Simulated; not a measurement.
# 1T-SbSI monolayer in a perpendicular field, part 2 of 4

Aim: how the 1T-SbSI monolayer screens a field along its normal, and what the field does to its bands. A positive field points along +c.

Plane-wave DFT, PBE-D3(BJ), built-in PAW (set soft_1); PAW set soft_1 (the session's first sound run).

So far. Step 2 (Relaxation): The lattice constant a goes from 4.137 to 4.025 Å.

## 3. Single point, field 0

A sawtooth potential applies the field, turning back in the middle of the vacuum. With the dipole correction the typed value is the field outside the slab. The induced dipole is small, so the SCF threshold is tight.

The cell differs from the one that the last finished run ended in (c 36.772 → 21.480 Å).

The input, input.yaml:

```yaml
crystal:
  lattice:
    - [4.0250841761, 0.0, 0.0]
    - [-2.012542088, 3.4858251488, 0.0]
    - [0.0, 0.0, 21.4796360206]
  atoms:
    - { symbol: I, position: [0.6666666667, 0.3333333333, 0.4190015134] }
    - { symbol: Sb, position: [0.0, 0.0, 0.518982376] }
    - { symbol: S, position: [0.3333333333, 0.6666666667, 0.5809984866] }
kpoints:
  mp_grid: { grid: [12, 12, 1] }
  band_path:
    path: [[0, 0, 0], [0.5, 0, 0], [0.33333333, 0.33333333, 0], [0, 0, 0]]
    npoints: 16
hamiltonian:
  xc: pbe
  dispersion: d3bj
  pseudopotentials: { kind: paw, paw: { folder: soft_1 } }
scf:
  occupations: { method: fermi_dirac, width: 0.02585 }
  convergence: { dr2_threshold: 1.0e-10 }
efield:
  axis: 3
  dipole_correction: true
  ramp_position: 0.97
  ramp_width: 0.06
  amplitude: 0
output:
  dos: { projected: true, e_range: [-6, 5] }
  bader: true
  write_potential: true
  write_density: true
  volumetric_format: npy
  elf: true
```

Launch:

```sh
$ dft run input.yaml --threads 4 --pin off --max-ram 6144MiB --backend cpu --events-out ev --progress --plain --runs-dir out
```

Numbers of over 12 decimals in the logs are rounded to 6 here.

Log:

```text
[...]
Crystal: 3 atoms, lattice volume = 301.375 Å³
Basis set: ecut = 420 eV, 5927 PW (Γ)
Bands: 23, of which v1, the nominal top of the filled ones, is band 19 counted from 1 (18 counted from 0)
Symmetry: 6 space group operations
[...]
k-points: 19 of 144 (time reversal used)
[...]
SCF iter   1: F=—  HF=-14901.693754 eV  |F-HF|=—  |Δ(HF+E_count)|=         —  Δρ=1.68e-2  dr2=2.19e0  ethr=3.10e-3  p=0.000 e·Å  D=1.24e-7 V/Å  ΔV_dip=-0.00 eV  dr2_dipole=4.08e-2  V_vac-E_F(+/−)=4.99/4.99 eV  ⟨swp⟩=10.9  Hψ=2824  notcnv=0
efield: sawtooth ramp at fractional position 0.9700 (set: `efield.ramp_position`, or a place that a band, a saddle search or an elastic batch's reference lends), width 0.0600; the density the first Hamiltonian is built on has a dipole p = 0.000 e·Å; the dipole correction subtracts the counter field D = 1.24e-7 V/Å, which shifts the + side's vacuum level by -0.00 eV against the − side's; the planar-averaged density in the ramp window peaks in size at 1.2e-6 e/Å³
[...]
SCF iter   2: F=—  HF=-14901.371946 eV  |F-HF|=—  |Δ(HF+E_count)|=   3.22e-1  Δρ=9.69e-3  dr2=1.45e0  ethr=3.10e-3  p=-0.095 e·Å  D=-5.72e-2 V/Å  ΔV_dip=1.23 eV  dr2_dipole=2.82e-1  V_vac-E_F(+/−)=5.86/4.63 eV  ⟨swp⟩=4.1  Hψ=930  notcnv=0
[...]
SCF iter  12: F=-14901.209975 eV  HF=-14901.209975 eV  |F-HF|=3.09e-11  |Δ(HF+E_count)|=  5.09e-11  Δρ=8.81e-8  dr2=6.98e-11  ethr=1.00e-12  p=-0.033 e·Å  D=-1.97e-2 V/Å  ΔV_dip=0.42 eV  dr2_dipole=1.23e-12  V_vac-E_F(+/−)=5.20/4.78 eV  ⟨swp⟩=5.6  Hψ=1543  notcnv=0
SCF 1 converged in 12 iterations: F = -14901.209975 eV  dr2 = 6.98e-11
[...]
NSCF: frozen V_eff on 49 k-points
efield: sawtooth ramp at fractional position 0.9700 (kept from the solve that this one continues, or follows in the run), width 0.0600; the density the first Hamiltonian is built on has a dipole p = -0.033 e·Å; the dipole correction subtracts the counter field D = -1.97e-2 V/Å, which shifts the + side's vacuum level by +0.42 eV against the − side's; the planar-averaged density in the ramp window peaks in size at 1.1e-6 e/Å³
WARN: The output density's exchange-correlation potential varies sharply where the density is thin. Do not read a vacuum level from v_tot or v_xc, or from such a field of the output density. On a cell that repeats whose density bears no net charge and no dipole along the vacuum's axis use v_es (v_loc + v_h of the components); under efield.dipole_correction with no amplitude use v_es + v_field, which holds any externa [...]
SCF converged after 12 iterations
Free energy (F): -14901.209975 eV
[...]
Internal energy: -14901.209975 eV  (E = F + TS)
E sigma→0 (E₀):  -14901.209975 eV
Fermi energy:    -1.164003 eV
Dipole field:    D = -0.019697 V/Å  (p = -0.032805 e·Å, saw-weighted, corrected)
Work function:   Φ+ = 5.1997 eV   Φ− = 4.7766 eV
Levels:          The Fermi level and band energies are counted from a zero that moves with the ramp; work functions are not
[...]
--- Band table (eV; the first three rows and the last of 19) ---
  k-point 0: bands = [... 15 lower, -3.9625, -2.6714, -2.5476, -2.5476, -0.3799, 0.3235, 0.3235, 3.1273]
  k-point 1: bands = [... 15 lower, -3.8857, -2.9544, -2.5765, -2.3248, -0.2117, 0.3746, 0.4420, 3.2328]
  k-point 2: bands = [... 15 lower, -3.9402, -3.5618, -2.6687, -2.0477, -0.1785, 0.7307, 0.8267, 3.4526]
  k-point 18: bands = [... 15 lower, -5.5496, -3.7183, -3.6947, -2.4399, 1.1636, 1.2515, 1.6830, 5.1190]
--- Bader charges: 3 sites ---
  site symbol  charge [e]  shift [e]
     0      I     -0.3589     0.0000
     1     Sb      1.1156     0.0001
     2      S     -0.7567     0.0001
  estimated error of the sums over rays = 3.4e-4 e
```

Wall time 13 s (4 threads of Arm Neoverse V1, shared host); peak memory 0.59 GiB.

This step gave:

- gap on the k-mesh: 1.645 eV
- dipole along the normal: -0.03280 e·Å
- gap along the path: 1.598 eV
- smallest direct gap along the path: 1.869 eV
- step between the vacuum levels: 0.4231 eV
- ionisation energy, upper face: 6.014 eV
- electron affinity, upper face: 4.416 eV
- ionisation energy, lower face: 5.591 eV
- gap, the smaller of path and mesh: 1.598 eV

Running mean over a fixed 2.5 Å (it still follows the layers) of the planar mean; the ramp of the sawtooth is left out. The electron's electrostatic potential energy less the Fermi level by z:

| z (Å) | electron's electrostatic potential energy less the Fermi level (eV) |
| --- | --- |
| 3.0 | 4.78 |
| 3.5 | 4.78 |
| 4.0 | 4.78 |
| 4.5 | 4.78 |
| 5.0 | 4.77 |
| 5.5 | 4.77 |
| 6.0 | 4.73 |
| 6.5 | 4.59 |
| 7.0 | 3.91 |
| 7.5 | 2.12 |
| 8.0 | 0.0697 |
| 8.5 | -1.81 |
| 9.0 | -2.87 |
| 9.5 | -4.08 |
| 10.0 | -4.88 |
| 10.5 | -5.32 |
| 11.0 | -5.62 |
| 11.5 | -6.31 |
| 12.0 | -5.65 |
| 12.5 | -3.36 |
| 13.0 | -0.830 |
| 13.5 | 1.49 |
| 14.0 | 3.52 |
| 14.5 | 4.77 |
| 15.0 | 5.11 |
| 15.5 | 5.18 |
| 16.0 | 5.20 |
| 16.5 | 5.20 |
| 17.0 | 5.20 |
| 17.5 | 5.20 |
| 18.0 | 5.20 |

The density of states has structure finer than the step of the table below, so its rows give means over 0.25 eV, whole bins alone (the curve runs from -6 to 2.77 eV). Peaks (eV: height): -5.260: 9.09, -2.720: 6.57, -2.530: 8.84, -2.470: 9.84, -0.870: 6.68, 2.380: 7.81, 2.710: 12.6.

The density of states by energy, zero at the Fermi level of the run, which the smearing sets inside the gap; means over each step:

energy (eV), density of states (states/eV a cell) and a bar:
```
    -5.75        0.0 
    -5.50        0.0 
    -5.25        3.5 ##################
    -5.00        1.6 ########
    -4.75        2.4 ############
    -4.50        2.2 ###########
    -4.25        2.0 ##########
    -4.00        2.4 ############
    -3.75        3.9 ####################
    -3.50        2.2 ###########
    -3.25        1.5 ########
    -3.00        1.2 ######
    -2.75        3.6 ###################
    -2.50        5.8 ##############################
    -2.25        2.5 #############
    -2.00        2.6 ##############
    -1.75        2.2 ###########
    -1.50        2.5 #############
    -1.25        2.9 ###############
    -1.00        2.7 ##############
    -0.75        0.5 ###
    -0.50        0.0 
    -0.25        0.0 
     0.00        0.0 
     0.25        0.0 
     0.50        0.0 
     0.75        0.1 
     1.00        1.1 ######
     1.25        2.3 ############
     1.50        2.3 ############
     1.75        2.1 ###########
     2.00        2.5 #############
     2.25        4.1 #####################
     2.50        5.1 ##########################
```

Projected DOS per atom over height of the atomic layer and energy from the Fermi level. Layers: I Sb S from below.

Ten even steps from '_' (0.00 states/eV) to '@' (3.08 states/eV), each cell a mean:
```
..%%==
..##--
__==..
..==..
__::__
______
______
______
______
::..--
==..--
++__..
++__::
@@__**
..__..
::..::
----==
..::::
::--::
..::..
......
______
```
Columns: height of the atomic layer (Å) from 9 to 12.5 (not evenly spaced); rows upwards: energy from the Fermi level (eV) from -5.96 to 2.77.

The electronic bands at the labelled points (eV, zero at the Fermi level of the run, which the smearing sets inside the gap):

| point | band 16 | band 17 | band 18 | band 19 | band 20 | band 21 | band 22 | band 23 |
| --- | --- | --- | --- | --- | --- | --- | --- | --- |
| Γ | -2.80 | -1.51 | -1.38 | -1.38 | 0.78 | 1.49 | 1.49 | 4.29 |
| halfway | -3.29 | -2.47 | -1.64 | -1.09 | 1.13 | 2.21 | 2.44 | 4.65 |
| M | -3.84 | -2.57 | -1.91 | -1.81 | 1.22 | 2.58 | 2.69 | 4.12 |
| halfway | -3.81 | -2.51 | -2.49 | -1.33 | 1.91 | 2.37 | 2.71 | 4.93 |
| K | -4.39 | -2.55 | -2.53 | -1.28 | 2.33 | 2.42 | 2.85 | 6.28 |
| halfway | -3.03 | -2.62 | -2.03 | -0.88 | 1.51 | 2.13 | 2.43 | 5.01 |
| Γ | -2.80 | -1.51 | -1.38 | -1.38 | 0.78 | 1.49 | 1.49 | 4.29 |

The electronic bands as a text plot (rows in eV, shown from -5.4 to 4.1 only):

```
    3.9 |                    +
    3.5 |
    3.1 |
    2.7 |           +++++++++++++++++++++++++++++
    2.3 |        ++++++++      ++++++++++++++++++++++++++
    1.9 |      ++++               +++        ++++++ ++++++++
    1.5 |++++++                 ++                 ++++   +++++++
    1.2 |   ++++++++++++++++++++                       ++++++
    0.8 |+++                                                 ++++
    0.4 |
    0.0 |
   -0.4 |
   -0.8 |    ******                              ***********
   -1.2 |****      ***            ***************           *****
   -1.6 |*************************                     **********
   -2.0 |   ***         *********                ******   ***
   -2.4 |      **********************************     ****
   -2.8 |********                    **   ***********************
   -3.2 | ** *******                             *****    ******
   -3.6 |   ***    *****       ****            **      ***  *
   -4.0 |      *        ********   ****     ***       *  ***
   -4.4 |       ***             ***    *****       ******
   -4.8 |          ***             *****  **********
   -5.2 |             **************************
         Γ                   M           K                      Γ
```

Valence density in the ca plane at fractional y = 0.000, with atoms of Sb within 0.2 Å of it. It is the smooth field of the valence electrons, not physical close to the nuclei.

Values in units of 1e0 e/Å³, 6 rows by 16 columns, each cell a mean:
```
0.0 0.0 0.0 0.0 0.0 0.1 0.7 5.9 0.7 0.0 0.0 0.0 0.0 0.0 0.0 0.0
0.0 0.0 0.0 0.0 0.1 0.2 0.2 0.4 0.2 0.1 0.0 0.0 0.0 0.0 0.0 0.0
0.0 0.0 0.0 0.0 0.2 0.3 0.1 0.1 0.2 0.1 0.0 0.0 0.0 0.0 0.0 0.0
0.0 0.0 0.0 0.0 0.1 0.3 0.1 0.1 0.2 0.1 0.0 0.0 0.0 0.0 0.0 0.0
0.0 0.0 0.0 0.0 0.1 0.1 0.3 1.0 0.3 0.1 0.0 0.0 0.0 0.0 0.0 0.0
0.0 0.0 0.0 0.0 0.0 0.1 0.9 8.7 0.9 0.0 0.0 0.0 0.0 0.0 0.0 0.0
```
Columns run along c (16.0 Å, from fractional 0.18 to 0.92 of the cell), rows up along a (4.0 Å). Atoms in or near the plane, at fractional coordinates: Sb at (0.52, 0.00).

ELF in the ca plane at fractional y = 0.000, with atoms of Sb within 0.2 Å of it. It is the smooth field of the valence electrons, not physical close to the nuclei.

Ten even steps from '0' (0.00) to '9' (0.77), each cell a mean:
```
00000000000000000000025520144310000000000000
00000000000000001122224543344210000000000000
00000000000000013566543555444432100000000000
00000000000000146899874333456776420000000000
00000000000001258999985211368888631000000000
00000000000001358999996211368998631000000000
00000000000000247999985222357887521000000000
00000000000000125788753444445554210000000000
00000000000000002344334554444321000000000000
00000000000000000001125531244210000000000000
00000000000000000000035411134310000000000000
```
Columns run along c (16.0 Å, from fractional 0.10 to 0.84 of the cell), rows up along a (4.0 Å). Atoms in or near the plane, at fractional coordinates: Sb at (0.52, 0.00).

Electrostatic potential energy in the ca plane at fractional y = 0.000, with atoms of Sb within 0.2 Å of it. With pseudopotentials it is smooth inside the atoms' cores, unlike the true potential.

Ten even steps from '0' (-35 eV) to '9' (4 eV), each cell a mean:
```
99999999999999998610000589999999999999999999
99999999999999999740002689999999999999999999
99999999999999999875457899999999999999999999
99999999999998888988888899999999999999999999
99999999999988778999998889999999999999999999
99999999999988778999999889999999999999999999
99999999999998888998888889999999999999999999
99999999999999889887677899999999999999999999
99999999999999999862115789999999999999999999
99999999999999998720001589999999999999999999
99999999999999998600000489999999999999999999
```
Columns run along c (16.0 Å, from fractional 0.18 to 0.92 of the cell; values clipped at the 3rd and 97th percentile), rows up along a (4.0 Å). Atoms in or near the plane, at fractional coordinates: Sb at (0.52, 0.00).

The gap is 1.60 eV, with the valence edge 6.01 eV and the conduction edge 4.42 eV under the upper vacuum level. Spin-orbit coupling, left out in this run, matters for the bands of elements this heavy.

## 4. Single point, field 0.1 V/Å

Edit input.yaml of step 3 so:

```diff
@@ -24,8 +24,6 @@
   dipole_correction: true
-  ramp_position: 0.97
-  ramp_width: 0.06
-  amplitude: 0
+  ramp_position: 0.9418
+  ramp_width: 0.1006
+  amplitude: 0.1
 output:
-  dos: { projected: true, e_range: [-6, 5] }
-  bader: true
   write_potential: true
@@ -33,2 +31 @@
   volumetric_format: npy
-  elf: true
```

Log:

```text
[...]
Crystal: 3 atoms, lattice volume = 301.375 Å³
Basis set: ecut = 420 eV, 5927 PW (Γ)
Bands: 23, of which v1, the nominal top of the filled ones, is band 19 counted from 1 (18 counted from 0)
Symmetry: 6 space group operations
[...]
k-points: 19 of 144 (time reversal used)
[...]
--- Band table (eV; the first three rows and the last of 19) ---
  k-point 0: bands = [... 15 lower, -3.9505, -2.6524, -2.5487, -2.5487, -0.3789, 0.3316, 0.3316, 2.9022]
  k-point 1: bands = [... 15 lower, -3.8786, -2.9536, -2.5773, -2.3112, -0.2074, 0.3798, 0.4501, 3.0005]
  k-point 2: bands = [... 15 lower, -3.9378, -3.5572, -2.6691, -2.0377, -0.1712, 0.7389, 0.8305, 3.2373]
  k-point 18: bands = [... 15 lower, -5.5428, -3.7096, -3.6969, -2.4355, 1.1714, 1.2589, 1.6903, 5.1417]
[key lines of the parts left out:]
SCF converged after 13 iterations
Free energy (F): -14901.208832 eV
Fermi energy:    -1.159130 eV
Dipole field:    D = 0.005976 V/Å  (p = 0.009953 e·Å, saw-weighted, corrected)
```

The job ended after 8.7 s (4 threads; peak memory 0.55 GiB; 33 s of CPU time).

The dipole is 0.00995 e·Å, 0.0428 e·Å from its value without field, and the gap 1.591 eV.

## 5. Atoms held, field -0.1 V/Å

Edit input.yaml of step 4 so:

```diff
@@ -26,3 +26,3 @@
   ramp_width: 0.1006
-  amplitude: 0.1
+  amplitude: -0.1
 output:
```

Log:

```text
[...]
Crystal: 3 atoms, lattice volume = 301.375 Å³
Basis set: ecut = 420 eV, 5927 PW (Γ)
Bands: 23, of which v1, the nominal top of the filled ones, is band 19 counted from 1 (18 counted from 0)
Symmetry: 6 space group operations
[...]
k-points: 19 of 144 (time reversal used)
[...]
--- Band table (eV; the first three rows and the last of 19) ---
  k-point 0: bands = [... 15 lower, -3.9687, -2.6845, -2.5408, -2.5408, -0.3753, 0.3212, 0.3212, 3.2524]
  k-point 1: bands = [... 15 lower, -3.8870, -2.9495, -2.5699, -2.3325, -0.2103, 0.3750, 0.4396, 3.3760]
  k-point 2: bands = [... 15 lower, -3.9371, -3.5605, -2.6625, -2.0517, -0.1801, 0.7283, 0.8282, 3.5448]
  k-point 18: bands = [... 15 lower, -5.5506, -3.7210, -3.6868, -2.4385, 1.1615, 1.2497, 1.6814, 5.1007]
[key lines of the parts left out:]
SCF converged after 12 iterations
Free energy (F): -14901.215393 eV
Fermi energy:    -1.163127 eV
Dipole field:    D = -0.045368 V/Å  (p = -0.075561 e·Å, saw-weighted, corrected)
```

Wall time 8.3 s (4 threads); peak memory 0.55 GiB.

The dipole is -0.0756 e·Å, -0.0428 e·Å from its value without field, and the gap 1.606 eV.

## 6. Atoms held, field 0.2 V/Å

Edit input.yaml of step 5 so:

```diff
@@ -26,3 +26,3 @@
   ramp_width: 0.1006
-  amplitude: -0.1
+  amplitude: 0.2
 output:
```

Log:

```text
[...]
Crystal: 3 atoms, lattice volume = 301.375 Å³
Basis set: ecut = 420 eV, 5927 PW (Γ)
Bands: 23, of which v1, the nominal top of the filled ones, is band 19 counted from 1 (18 counted from 0)
Symmetry: 6 space group operations
[...]
k-points: 19 of 144 (time reversal used)
[...]
--- Band table (eV; the first three rows and the last of 19) ---
  k-point 0: bands = [... 15 lower, -3.9427, -2.6376, -2.5540, -2.5540, -0.3823, 0.3356, 0.3356, 2.6244]
  k-point 1: bands = [... 15 lower, -3.8758, -2.9571, -2.5823, -2.3017, -0.2075, 0.3806, 0.4541, 2.7191]
  k-point 2: bands = [... 15 lower, -3.9400, -3.5565, -2.6737, -2.0319, -0.1682, 0.7429, 0.8295, 2.9656]
  k-point 18: bands = [... 15 lower, -5.5404, -3.7051, -3.7033, -2.4352, 1.1748, 1.2620, 1.6934, 5.1588]
[key lines of the parts left out:]
SCF converged after 14 iterations
Free energy (F): -14901.211965 eV
Fermi energy:    -1.158555 eV
Dipole field:    D = 0.031654 V/Å  (p = 0.052720 e·Å, saw-weighted, corrected)
```

The job ended after 9.1 s (4 threads; peak memory 0.55 GiB).

The dipole is 0.0527 e·Å, 0.0855 e·Å from its value without field, and the gap 1.583 eV.

## 7. Single point, field -0.2 V/Å

Edit input.yaml of step 6 so:

```diff
@@ -26,3 +26,3 @@
   ramp_width: 0.1006
-  amplitude: 0.2
+  amplitude: -0.2
 output:
```

Log:

```text
[...]
Crystal: 3 atoms, lattice volume = 301.375 Å³
Basis set: ecut = 420 eV, 5927 PW (Γ)
Bands: 23, of which v1, the nominal top of the filled ones, is band 19 counted from 1 (18 counted from 0)
Symmetry: 6 space group operations
[...]
k-points: 19 of 144 (time reversal used)
[...]
--- Band table (eV; the first three rows and the last of 19) ---
  k-point 0: bands = [... 15 lower, -3.9791, -2.7019, -2.5382, -2.5382, -0.3752, 0.3147, 0.3147, 3.0130]
  k-point 1: bands = [... 15 lower, -3.8925, -2.9488, -2.5676, -2.3443, -0.2132, 0.3710, 0.4331, 3.1042]
  k-point 2: bands = [... 15 lower, -3.9385, -3.5632, -2.6606, -2.0600, -0.1862, 0.7217, 0.8252, 3.3222]
  k-point 18: bands = [... 15 lower, -5.5560, -3.7280, -3.6830, -2.4413, 1.1551, 1.2436, 1.6756, 5.0765]
[key lines of the parts left out:]
SCF converged after 12 iterations
Free energy (F): -14901.225088 eV
Fermi energy:    -1.166514 eV
Dipole field:    D = -0.071046 V/Å  (p = -0.118328 e·Å, saw-weighted, corrected)
```

It took 8.5 s on 4 threads; peak memory 0.55 GiB; 32 s of CPU time.

The dipole is -0.118 e·Å, -0.0855 e·Å from its value without field, and the gap 1.613 eV.

## 8. Single point, field 0.35 V/Å

Edit input.yaml of step 7 so:

```diff
@@ -24,6 +24,8 @@
   dipole_correction: true
-  ramp_position: 0.9418
-  ramp_width: 0.1006
-  amplitude: -0.2
+  ramp_position: 0.9145
+  ramp_width: 0.1551
+  amplitude: 0.35
 output:
+  dos: { projected: true, e_range: [-6, 5] }
+  bader: true
   write_potential: true
@@ -31 +33,2 @@
   volumetric_format: npy
+  elf: true
```

Log:

```text
[...]
Crystal: 3 atoms, lattice volume = 301.375 Å³
Basis set: ecut = 420 eV, 5927 PW (Γ)
Bands: 23, of which v1, the nominal top of the filled ones, is band 19 counted from 1 (18 counted from 0)
Symmetry: 6 space group operations
[...]
k-points: 19 of 144 (time reversal used)
[...]
k-point 2: bands = [... 15 lower, -3.9451, -3.5567, -2.6820, -2.0246, -0.1655, 0.7477, 0.8254, 2.5061]
  k-point 18: bands = [... 15 lower, -5.5385, -3.7143, -3.6995, -2.4363, 1.1784, 1.2649, 1.6967, 5.1797]
--- Bader charges: 3 sites ---
  site symbol  charge [e]  shift [e]
     0      I     -0.3805     0.0000
     1     Sb      1.1149     0.0001
     2      S     -0.7344     0.0001
  estimated error of the sums over rays = 3.1e-4 e
[key lines of the parts left out:]
SCF converged after 13 iterations
Free energy (F): -14901.224687 eV
Fermi energy:    -1.159275 eV
Dipole field:    D = 0.070201 V/Å  (p = 0.116920 e·Å, saw-weighted, corrected)
```

Wall time 13 s (4 threads); peak memory 0.57 GiB.

The dipole is 0.117 e·Å, 0.150 e·Å from its value without field, and the gap 1.571 eV.

(Continued in part 3 of 4.)

[Logs are printed without paths, hosts, clocks, repeated set-up lines and the standing remarks that a program may print on its own settings, such as how far it seeks lower states.]

[Hosts, paths, dates, database ids (printed as entryN), source tags and the programs' standing remarks are cut or masked in the printed files.]

[Maps of the electrostatic potential energy from the program leave out the sawtooth potential of an applied field or a dipole correction, so their vacuum need not be flat; planar profiles and work functions include it.]

[The density of states shown here was stored with 400 of the rows of the run's finer table, so its peaks can read low, often by over a quarter, or be missed, and its means over a window can be off by a tenth or more.]
